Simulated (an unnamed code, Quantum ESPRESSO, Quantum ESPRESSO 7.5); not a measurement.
# 1T-SnS2, 1 layer: response to a perpendicular field

Aim: how 1T-SnS2, 1 layer screens a field along its normal, and what the field does to its bands.

Main program and level: Quantum ESPRESSO 7.5; plane-wave DFT, vdW-DF-cx, GBRV ultrasoft pseudopotentials made under PBE (geometry and cross-check by the unnamed code with PAW datasets; geometry under PBE).

Report form: the programs' logs are mostly left out.

## (1) The structure

The cell holds 3 atoms: 2 S and 1 Sn. Its edges and angles: a = 3.700 Å, b = 3.700 Å, c = 18.815 Å, α = 90.0°, β = 90.0°, γ = 120.0°. It derives from SnS2. Vacuum lies along c.

## (2) Geometry from the unnamed code

The geometry comes first, from a plane-wave PAW code, so that the later runs on this slab share one structure.

input.yaml

```yaml
crystal:
  lattice:
    - [3.7, 0.0, 0.0]
    - [-1.85, 3.204293994, 0.0]
    - [0.0, 0.0, 18.8151668427]
  atoms:
    - { symbol: S, position: [0.6666666667, 0.3333333333, 0.451763201] }
    - { symbol: Sn, position: [0.0, 0.0, 0.5] }
    - { symbol: S, position: [0.3333333333, 0.6666666667, 0.548236799] }
kpoints:
  mp_grid: { grid: [12, 12, 1] }
hamiltonian:
  xc: pbe
scf:
  occupations: { method: fermi_dirac, width: 0.05 }
  convergence: { dr2_threshold: 1.0e-08 }
efield:
  axis: 3
  dipole_correction: true
  ramp_position: 0.97
  ramp_width: 0.04
relax:
  f_tol: 0.01
  cell: { fix: [c, alpha, beta] }
output:
  write_potential: true
  write_density: true
  volumetric_format: npy
```

On the command line:

```bash
$ dft run input.yaml --threads 4 --pin off --max-ram 8192MiB --backend cpu --events-out ev --progress --plain --runs-dir out
```

Run time: 11 s. Hardware: 4 threads of Arm Neoverse V2, shared host; peak memory 0.47 GiB.

Relaxation path:

```
step  energy less that of the first step (eV)  largest force component (eV/Å)  pressure (GPa)  volume (Å³)
   1                                   0.0000                          6.2031           11.87       223.07
   2                                  -2.3200                          3.5980            5.38       230.44
   3                                  -3.3398                          1.6508            1.90       230.08
   4                                  -3.6173                          0.0824            0.03       221.48
   5                                  -3.6187                          0.0235            0.06       223.02
   6                                  -3.6186                          0.0142           -0.04       223.74
   7                                  -3.6187                          0.0000            0.00       223.39
  8*                                  -3.6188                          0.0001           -0.01       223.39
```

Relaxation steps marked * repeat the geometry before them on a plane-wave basis chosen anew for their cell, so energy and pressure can jump there.

Forces are held to the 6 operations that the run works with; a distortion that breaks them can't arise in this run.

```
cell as run  before  after  change
      a (Å)   3.700  3.703  +0.1 %
      b (Å)   3.700  3.703  +0.1 %
```

The atoms that moved most (Å, along periodic axes as changes of fractional coordinates times the final cell, across vacuum about the mean position):

```
atom     dx     dy      dz  length
  S1  0.000  0.000  -0.570   0.570
  S3  0.000  0.000   0.570   0.570
```

The relaxed structure:

```xyz
3
Lattice="3.7026 0.0000 0.0000 -1.8513 3.2066 0.0000 0.0000 0.0000 18.8152" Properties=species:S:1:pos:R:3
S     1.8513    1.0689    7.9296
Sn    0.0000    0.0000    9.4076
S     0.0000    2.1377   10.8856
```

Numbers from this step:

| Item | Value |
| --- | --- |
| free energy | -7829.4780 eV |
| Fermi energy | -2.014 eV |
| gap by band count | 1.574 eV |
| symmetry operations | 6 |
| dipole along the normal | -6.01e-5 e·Å |
| vacuum level at the upper face over a Fermi level inside the gap | 6.013 eV |
| vacuum level at the lower face over a Fermi level inside the gap | 6.012 eV |

## (3) Ground state: no field

The zero-field run is the reference. tefield and dipfield are on already, so that all runs share k-points and boundary.

Level of this step: plane-wave DFT, vdW-DF-cx, GBRV ultrasoft pseudopotentials made under PBE (Quantum ESPRESSO 7.5). input_dft overrides the functional of the files.

f0.in

```
&control
  prefix = 'f0'
  outdir = './out'
  pseudo_dir = './pseudo'
  calculation = 'scf'
  tprnfor = .true.
  tefield = .true.
  dipfield = .true.
/
&system
  ibrav = 0
  nat = 3
  ntyp = 2
  ecutwfc = 40
  ecutrho = 200
  input_dft = 'vdw-df-cx'
  occupations = 'smearing'
  smearing = 'fd'
  degauss = 0.004
  edir = 3
  emaxpos = 0.97
  eopreg = 0.04
  eamp = 0.0
/
&electrons
  conv_thr = 1e-09
  mixing_beta = 0.4
  electron_maxstep = 120
  mixing_mode = 'plain'
/
ATOMIC_SPECIES
  S   32.0600  s_pbe_v1.4.uspp.F.UPF
  Sn  118.7100  sn_pbe_v1.4.uspp.F.UPF
CELL_PARAMETERS angstrom
  3.70263872055919 -0.00000000000000 -0.00000000000000
  -1.85131936027960 3.20657919304017 -0.00000000000000
  -0.00000000000000 -0.00000000000000 18.81516684270000
ATOMIC_POSITIONS crystal
  S   0.666666666667 0.333333333333 0.421447597753
  Sn  0.000000000000 0.000000000000 0.500000011231
  S   0.333333333333 0.666666666667 0.578552391016
K_POINTS automatic
  12 12 1 0 0 0
```

On the command line:

```bash
$ OMP_NUM_THREADS=1 mpirun -n 4 pw.x -nk 4 -in f0.in > f0.out
```

Numbers from this step:

| Item | Value |
| --- | --- |
| free energy | -2820.0795 eV |
| Fermi energy | -2.095 eV |
| dipole along the normal | 0 e·Å |
| valence top, on the run's zero | -2.885 eV |
| conduction bottom, on the run's zero | -1.378 eV |
| gap by band count | 1.507 eV |

The run needed 14 iterations to bring the estimated error under 1e-09 Ry; the largest force on any atom, held or free, is 0.11 eV/Å.

## (4) Potential by pp.x

plot_num = 11 writes the bare and Hartree potential. It leaves out exchange and correlation, which fade slowly, so it flattens close to the surface.

f0.pot.in

```
&inputpp
  prefix = 'f0'
  outdir = './out'
  filplot = 'f0.pot.dat'
  plot_num = 11
/
```

On the command line:

```bash
$ OMP_NUM_THREADS=1 mpirun -n 4 pp.x -in f0.pot.in > f0.pot.out
```

This step gave:

| Item | Value |
| --- | --- |
| slope of the potential above | 2.21e-5 eV/Å |
| upper vacuum line continued to the top atoms, over the valence top | 6.900 eV |
| slope of the potential below | -1.80e-5 eV/Å |
| lower vacuum line continued to the bottom atoms, over the valence top | 6.900 eV |
| vacuum level at the upper face over the valence top of the mesh | 6.900 eV |
| vacuum level at the lower face over the valence top of the mesh | 6.901 eV |

The vacuum is flat to 0.1 meV/Å, so its level is well defined. Inside the slab the curve depends on the local part of the pseudopotentials; only the vacuum level has a meaning of its own.

## (5) Band structure: no field

A bands run reads the converged density and follows the path given under K_POINTS.

f0.bands.in, as its differences from the input of step 3:

```diff
@@ -1,7 +1,6 @@
 &control
-  prefix = 'f0'
+  prefix = 'f0.bands'
   outdir = './out'
   pseudo_dir = './pseudo'
-  calculation = 'scf'
-  tprnfor = .true.
+  calculation = 'bands'
   tefield = .true.
@@ -23,8 +22,9 @@
   eamp = 0.0
+  nbnd = 19
 /
 &electrons
-  conv_thr = 1e-09
+  conv_thr = 1e-07
   mixing_beta = 0.4
   electron_maxstep = 120
-  mixing_mode = 'plain'
+  mixing_mode = 'local-TF'
 /
@@ -41,3 +41,7 @@
   S   0.333333333333 0.666666666667 0.578552391016
-K_POINTS automatic
-  12 12 1 0 0 0
+K_POINTS crystal_b
+4
+  0.0000000000 0.0000000000 0.0000000000 14
+  0.5000000000 0.0000000000 0.0000000000 14
+  0.3333333333 0.3333333333 0.0000000000 14
+  0.0000000000 0.0000000000 0.0000000000 1
```

On the command line:

```bash
$ cp -r out/f0.save out/f0.bands.save
$ cp out/f0.xml out/f0.bands.xml
$ OMP_NUM_THREADS=1 mpirun -n 4 pw.x -nk 4 -in f0.bands.in > f0.bands.out
```

Read from the output:

* valence top, on the run's zero: -2.883 eV
* gap by band count: 1.505 eV

Band numbers count within the set of bands kept for display. The electronic bands at the labelled points (eV, zero at the highest filled level of the SCF mesh; v1 is the highest filled band, c1 the lowest empty one):

```
  point     v4     v3     v2     v1    c1    c2    c3    c4
      Γ  -0.48  -0.48  -0.10  -0.10  2.23  3.75  5.33  5.33
halfway  -1.62  -1.54  -0.52  -0.06  2.47  4.81  6.09  6.29
      M  -2.18  -1.92  -0.43  -0.23  1.51  4.76  6.37  6.40
halfway  -2.95  -2.23  -0.65  -0.39  2.25  5.77  6.15  6.63
      K  -3.43  -3.02  -0.57  -0.57  2.59  6.14  6.14  7.40
halfway  -2.57  -1.22  -0.75  -0.28  2.76  5.46  5.81  6.24
      Γ  -0.48  -0.48  -0.10  -0.10  2.23  3.75  5.33  5.33
```

Along this path the valence top lies between Γ and M and the conduction bottom at M.

## (6) Self-consistent run: field 0.1 V/Å

eamp is the field in Hartree atomic units (1 a.u. = 51.42 V/Å). With dipfield on, it is the field in the vacuum beside an isolated sheet. The run starts from the density of the one before.

f1.in, as its differences from the input of step 3:

```diff
@@ -1,3 +1,3 @@
 &control
-  prefix = 'f0'
+  prefix = 'f1'
   outdir = './out'
@@ -22,3 +22,3 @@
   eopreg = 0.04
-  eamp = 0.0
+  eamp = 0.00194469
 /
@@ -29,2 +29,3 @@
   mixing_mode = 'plain'
+  startingpot = 'file'
 /
```

On the command line:

```bash
$ cp -r out/f0.save out/f1.save
$ OMP_NUM_THREADS=1 mpirun -n 4 pw.x -nk 4 -in f1.in > f1.out
```

Hardware: 4 MPI ranks.

Read from the output:

* free energy: -2820.0810 eV
* Fermi energy: -2.082 eV
* dipole along the normal: 0.03140 e·Å
* valence top, on the run's zero: -2.872 eV
* conduction bottom, on the run's zero: -1.364 eV
* gap by band count: 1.507 eV

The dipole goes from 0.0000 to 0.0314 e Å, 0.3140 e Å per V/Å.

## (7) Electrostatic potential

f1.pot.in

```
&inputpp
  prefix = 'f1'
  outdir = './out'
  filplot = 'f1.pot.dat'
  plot_num = 11
/
```

On the command line:

```bash
$ OMP_NUM_THREADS=1 mpirun -n 4 pp.x -in f1.pot.in > f1.pot.out
```

This step gave:

```
slope of the potential above                                          : 0.1000 eV/Å
upper vacuum line continued to the top atoms, over the valence top    : 6.809 eV
slope of the potential below                                          : 0.09998 eV/Å
lower vacuum line continued to the bottom atoms, over the valence top : 6.992 eV
```

The slope in the vacuum is 0.100 eV/Å for an applied 0.10 V/Å, as it should be.

## (8) SCF with pw.x: field 0.2 V/Å

f2.in, as its differences from the input of step 6:

```diff
@@ -1,3 +1,3 @@
 &control
-  prefix = 'f1'
+  prefix = 'f2'
   outdir = './out'
@@ -22,3 +22,3 @@
   eopreg = 0.04
-  eamp = 0.00194469
+  eamp = 0.00388938
 /
```

On the command line:

```bash
$ cp -r out/f0.save out/f2.save
$ OMP_NUM_THREADS=1 mpirun -n 4 pw.x -nk 4 -in f2.in > f2.out
```

This step gave:

| Item | Value |
| --- | --- |
| free energy | -2820.0858 eV |
| Fermi energy | -2.069 eV |
| dipole along the normal | 0.06287 e·Å |
| valence top, on the run's zero | -2.859 eV |
| conduction bottom, on the run's zero | -1.352 eV |

The dipole goes from 0.0000 to 0.0629 e Å, 0.3144 e Å per V/Å.

## (9) Potential by pp.x

f2.pot.in

```
&inputpp
  prefix = 'f2'
  outdir = './out'
  filplot = 'f2.pot.dat'
  plot_num = 11
/
```

On the command line:

```bash
$ OMP_NUM_THREADS=1 mpirun -n 4 pp.x -in f2.pot.in > f2.pot.out
```

This step gave:

```
slope of the potential above                                          : 0.2000 eV/Å
upper vacuum line continued to the top atoms, over the valence top    : 6.719 eV
slope of the potential below                                          : 0.2000 eV/Å
lower vacuum line continued to the bottom atoms, over the valence top : 7.086 eV
```

The slope in the vacuum is 0.200 eV/Å for an applied 0.20 V/Å, as it should be.

## (10) Bands along a path: field 0.2 V/Å

f2.bands.in, as its differences from the input of step 5:

```diff
@@ -1,3 +1,3 @@
 &control
-  prefix = 'f0.bands'
+  prefix = 'f2.bands'
   outdir = './out'
@@ -21,3 +21,3 @@
   eopreg = 0.04
-  eamp = 0.0
+  eamp = 0.00388938
   nbnd = 19
```

On the command line:

```bash
$ cp -r out/f2.save out/f2.bands.save
$ cp out/f2.xml out/f2.bands.xml
$ OMP_NUM_THREADS=1 mpirun -n 4 pw.x -nk 4 -in f2.bands.in > f2.bands.out
```

Numbers from this step:

| Item | Value |
| --- | --- |
| valence top, on the run's zero | -2.856 eV |
| gap by band count | 1.504 eV |

Band numbers count within the set of bands kept for display. Electronic bands along the path, in eV, zero at the highest filled level of the SCF mesh; v1 is the highest filled band, c1 the lowest empty one:

```
  point     v4     v3     v2     v1    c1    c2    c3    c4
      Γ  -0.48  -0.48  -0.10  -0.10  2.22  3.75  5.33  5.33
halfway  -1.62  -1.54  -0.52  -0.06  2.47  4.80  6.03  6.29
      M  -2.18  -1.92  -0.43  -0.23  1.51  4.75  6.36  6.41
halfway  -2.95  -2.23  -0.65  -0.39  2.24  5.77  6.15  6.62
      K  -3.43  -3.02  -0.58  -0.55  2.59  6.13  6.15  7.40
halfway  -2.57  -1.22  -0.75  -0.28  2.76  5.45  5.79  6.23
      Γ  -0.48  -0.48  -0.10  -0.10  2.22  3.75  5.33  5.33
```

Upper empty bands that drop with the field can be states of the vacuum, held by the sawtooth; they depend on the cell's width.

Along this path the valence top lies between Γ and M and the conduction bottom at M.

## (11) Self-consistent run: field 0.3 V/Å

f3.in, as its differences from the input of step 8:

```diff
@@ -1,3 +1,3 @@
 &control
-  prefix = 'f2'
+  prefix = 'f3'
   outdir = './out'
@@ -22,3 +22,3 @@
   eopreg = 0.04
-  eamp = 0.00388938
+  eamp = 0.00583407
 /
```

On the command line:

```bash
$ cp -r out/f0.save out/f3.save
$ OMP_NUM_THREADS=1 mpirun -n 4 pw.x -nk 4 -in f3.in > f3.out
```

Hardware: 4 MPI ranks.

Read from the output:

* free energy: -2820.0936 eV
* Fermi energy: -2.057 eV
* dipole along the normal: 0.09433 e·Å
* valence top, on the run's zero: -2.846 eV
* conduction bottom, on the run's zero: -1.340 eV
* gap by band count: 1.507 eV

The dipole goes from 0.0000 to 0.0943 e Å, 0.3144 e Å per V/Å.

## (12) Electrostatic potential

f3.pot.in

```
&inputpp
  prefix = 'f3'
  outdir = './out'
  filplot = 'f3.pot.dat'
  plot_num = 11
/
```

On the command line:

```bash
$ OMP_NUM_THREADS=1 mpirun -n 4 pp.x -in f3.pot.in > f3.pot.out
```

Numbers from this step:

* slope of the potential above: 0.3000 eV/Å
* upper vacuum line continued to the top atoms, over the valence top: 6.630 eV
* slope of the potential below: 0.3000 eV/Å
* lower vacuum line continued to the bottom atoms, over the valence top: 7.181 eV

The slope in the vacuum is 0.300 eV/Å for an applied 0.30 V/Å, as it should be.

Each curve counts from the valence top of its own run.

The potential energy (potential at 0 V/Å) oscillates, so the rows of the table below give means over windows of 1 Å about each position, cut where the curve ends. Its maxima inside the range that stand out by 2 % of the span (Å: eV): 8.6: -4.28, 10.2: -4.28. Its minima: 8.0: -8.18, 9.4: -11.6, 10.8: -8.18.

The runs together. Potential energy against z; means over each step:

```
z (Å)  potential at 0 V/Å (eV)  potential at 0.1 V/Å (eV)  potential at 0.2 V/Å (eV)  potential at 0.3 V/Å (eV)
    0                     6.90                       6.30                       5.69                       5.09
    1                     6.90                       6.30                       5.70                       5.10
    2                     6.90                       6.40                       5.90                       5.40
    3                     6.90                       6.50                       6.10                       5.70
    4                     6.90                       6.60                       6.30                       6.00
    5                     6.89                       6.69                       6.49                       6.29
    6                     6.75                       6.64                       6.54                       6.43
    7                     3.78                       3.74                       3.71                       3.67
    8                    -6.27                      -6.28                      -6.29                      -6.30
    9                    -8.19                      -8.20                      -8.20                      -8.20
   10                    -7.02                      -7.02                      -7.01                      -7.00
   11                    -5.44                      -5.43                      -5.42                      -5.41
   12                     5.11                       5.15                       5.20                       5.24
   13                     6.81                       6.94                       7.06                       7.19
   14                     6.90                       7.12                       7.34                       7.56
   15                     6.90                       7.22                       7.54                       7.86
   16                     6.90                       7.32                       7.74                       8.16
   17                     6.90                       7.42                       7.94                       8.46
   18                     6.90                       7.46                       8.02                       8.58
```

## (13) Band structure: field 0.3 V/Å

f3.bands.in, as its differences from the input of step 10:

```diff
@@ -1,3 +1,3 @@
 &control
-  prefix = 'f2.bands'
+  prefix = 'f3.bands'
   outdir = './out'
@@ -21,3 +21,3 @@
   eopreg = 0.04
-  eamp = 0.00388938
+  eamp = 0.00583407
   nbnd = 19
```

On the command line:

```bash
$ cp -r out/f3.save out/f3.bands.save
$ cp out/f3.xml out/f3.bands.xml
$ OMP_NUM_THREADS=1 mpirun -n 4 pw.x -nk 4 -in f3.bands.in > f3.bands.out
```

Numbers from this step:

* valence top, on the run's zero: -2.844 eV
* gap by band count: 1.504 eV

Band numbers count within the set of bands kept for display. Electronic bands along the path, in eV, zero at the highest filled level of the SCF mesh; v1 is the highest filled band, c1 the lowest empty one:

```
  point     v4     v3     v2     v1    c1    c2    c3    c4
      Γ  -0.48  -0.48  -0.10  -0.10  2.22  3.75  5.28  5.33
halfway  -1.62  -1.54  -0.52  -0.06  2.47  4.80  5.93  6.29
      M  -2.19  -1.92  -0.43  -0.23  1.51  4.75  6.35  6.42
halfway  -2.95  -2.23  -0.65  -0.39  2.24  5.76  6.15  6.62
      K  -3.43  -3.02  -0.58  -0.55  2.59  6.12  6.15  7.40
halfway  -2.57  -1.22  -0.75  -0.28  2.76  5.44  5.77  6.21
      Γ  -0.48  -0.48  -0.10  -0.10  2.22  3.75  5.28  5.33
```

Upper empty bands that drop with the field can be states of the vacuum, held by the sawtooth; they depend on the cell's width.

Along this path the valence top lies between Γ and M and the conduction bottom at M.

## (14) Density by pp.x

The density shows how far the electrons spill into the vacuum.

f0.rho.in

```
&inputpp
  prefix = 'f0'
  outdir = './out'
  filplot = 'f0.rho.dat'
  plot_num = 0
/
```

On the command line:

```bash
$ OMP_NUM_THREADS=1 mpirun -n 4 pp.x -in f0.rho.in > f0.rho.out
```

Numbers from this step:

| Property | Result |
| --- | --- |
| electrons by integration | 26.00 e |

Mean over planes. The valence density, planar mean by z:

z (Å), valence density, planar mean (e/Å³) and a bar:
```
      4.5       0.00 
      5.0       0.00 
      5.5       0.00 
      6.0       0.01 
      6.5       0.02 #
      7.0       0.11 ###
      7.5       0.28 ########
      8.0       0.35 ##########
      8.5       0.38 ###########
      9.0       0.70 ####################
      9.5       1.04 ##############################
     10.0       0.47 ##############
     10.5       0.37 ###########
     11.0       0.33 #########
     11.5       0.22 ######
     12.0       0.07 ##
     12.5       0.01 
     13.0       0.00 
     13.5       0.00 
     14.0       0.00 
     14.5       0.00
```

Valence density in the ca plane at fractional y = 0.000, with atoms of Sn within 0.2 Å of it. It is the smooth field of the valence electrons, not physical close to the nuclei.

Ten steps, logarithmic in the rise over the least value, from '0' (0.0 e/Å³) to '9' (9.2 e/Å³), each cell a mean:
```
00000000000000000012599741100000000000000000
00000000000000000112356432100000000000000000
00000000000000001222222222210000000000000000
00000000000000001233221233320000000000000000
00000000000000001233222233210000000000000000
00000000000000000122333322210000000000000000
00000000000000000012478632100000000000000000
00000000000000000012699841000000000000000000
```
Columns run along c (18.8 Å), rows up along a (3.7 Å). Atoms in or near the plane, at fractional coordinates: Sn at (0.50, 0.00).

The density integrates to 26.000 electrons, as the 26 of the input ask.

(Continued in part 2 of 2.)

[Logs are printed without paths, hosts, clocks, repeated set-up lines and the standing remarks that a program may print on its own settings, such as how far it seeks lower states.]

[Hosts, paths, dates, database ids (printed as entryN), source tags and the programs' standing remarks are cut or masked in the printed files.]

[Maps of the electrostatic potential energy from the unnamed code leave out the sawtooth potential of an applied field or a dipole correction, so their vacuum need not be flat; planar profiles and work functions include it.]
